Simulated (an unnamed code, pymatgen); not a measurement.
# Powder indexing, worked

Radiation: Cu Kα (mean) X-rays, λ = 1.54184 Å. One phase. Its formula is CaCr. Its calculated density is 2.68 g/cm³.

Calculated pattern (pymatgen): kinematic powder X-ray diffraction, neutral independent atoms without anomalous dispersion, Lorentz-polarisation factor of an unpolarised beam without monochromator, no thermal factor. Listed are lines of intensity 0.1 or more between 5° and 120°.

2θ in degrees (relative intensity): 25.242 (2.8), 29.228 (100), 41.809 (70), 49.468 (1.2), 51.826 (23), 60.611 (10), 66.719 (0.4), 68.690 (27), 76.344 (20), 81.917 (0.3), 91.062 (6.2), 96.547 (0.3), 98.387 (14), 105.853 (10), 111.633 (0.1), 113.609 (10)

Q: What are the crystal system, the lattice parameters and the possible space groups?

Take 1/d² = (2 sin θ/λ)² for each line. The values are whole multiples N of one number, 0.026778 Å⁻², so the metric is cubic with N = h² + k² + l².

| 2θ (°) | 1/d² (Å⁻²) | N | hkl | a = d√N (Å) |
| --- | --- | --- | --- | --- |
| 25.242 | 0.08033 | 3 | 111 | 6.1111 |
| 29.228 | 0.10711 | 4 | 200 | 6.1110 |
| 41.809 | 0.21422 | 8 | 220 | 6.1110 |
| 49.468 | 0.29456 | 11 | 311 | 6.1109 |
| 51.826 | 0.32133 | 12 | 222 | 6.1110 |
| 60.611 | 0.42844 | 16 | 400 | 6.1110 |
| 66.719 | 0.50878 | 19 | 331 | 6.1110 |
| 68.690 | 0.53556 | 20 | 420 | 6.1110 |
| 76.344 | 0.64268 | 24 | 422 | 6.1110 |
| 81.917 | 0.72301 | 27 | 511, 333 | 6.1110 |
| 91.062 | 0.85689 | 32 | 440 | 6.1110 |
| 96.547 | 0.93722 | 35 | 531 | 6.1110 |
| 98.387 | 0.96401 | 36 | 442, 600 | 6.1110 |
| 105.853 | 1.07112 | 40 | 620 | 6.1110 |
| 111.633 | 1.15145 | 43 | 533 | 6.1110 |
| 113.609 | 1.17824 | 44 | 622 | 6.1110 |

Cell: a = 6.1110 Å; volume 228.2 Å³.

All indices obey h, k, l all odd or all even, so the lattice is face-centred (F). The space group sets no further condition on zones or rows. Absences alone leave F23, Fm-3, F432, F-43m and Fm-3m; intensities must choose among them.

Z = ρV/(1.6605 M) = 2.68 × 228.2/(1.6605 × 92.07) = 4.00, so Z = 4.

Structure used (CaCr, Fm-3m (no. 225)):

```
site  atom    x  y  z
  4b    Cr  1/2  0  0
  4a    Ca    0  0  0
```

The structure is made up (other elements in a known structure type) and was relaxed with DFT (PBEsol) in that symmetry; it need not be stable.

Run times and hardware (CaCr), all on 4 threads of Arm Neoverse V1, shared host:

| program | run | level | atoms | k-mesh | cutoff | wall time |
| --- | --- | --- | --- | --- | --- | --- |
| pymatgen | X-ray powder pattern | – | – | – | – | 1.4 s |
| unnamed code | cell relaxation | PBEsol, spin-polarised | 2 | 8×8×8 | 420 eV | 8.5 s |

[Logs are printed without paths, hosts, clocks, repeated set-up lines and the standing remarks that a program may print on its own settings, such as how far it seeks lower states.]

[A formula made up here can match a known compound.]
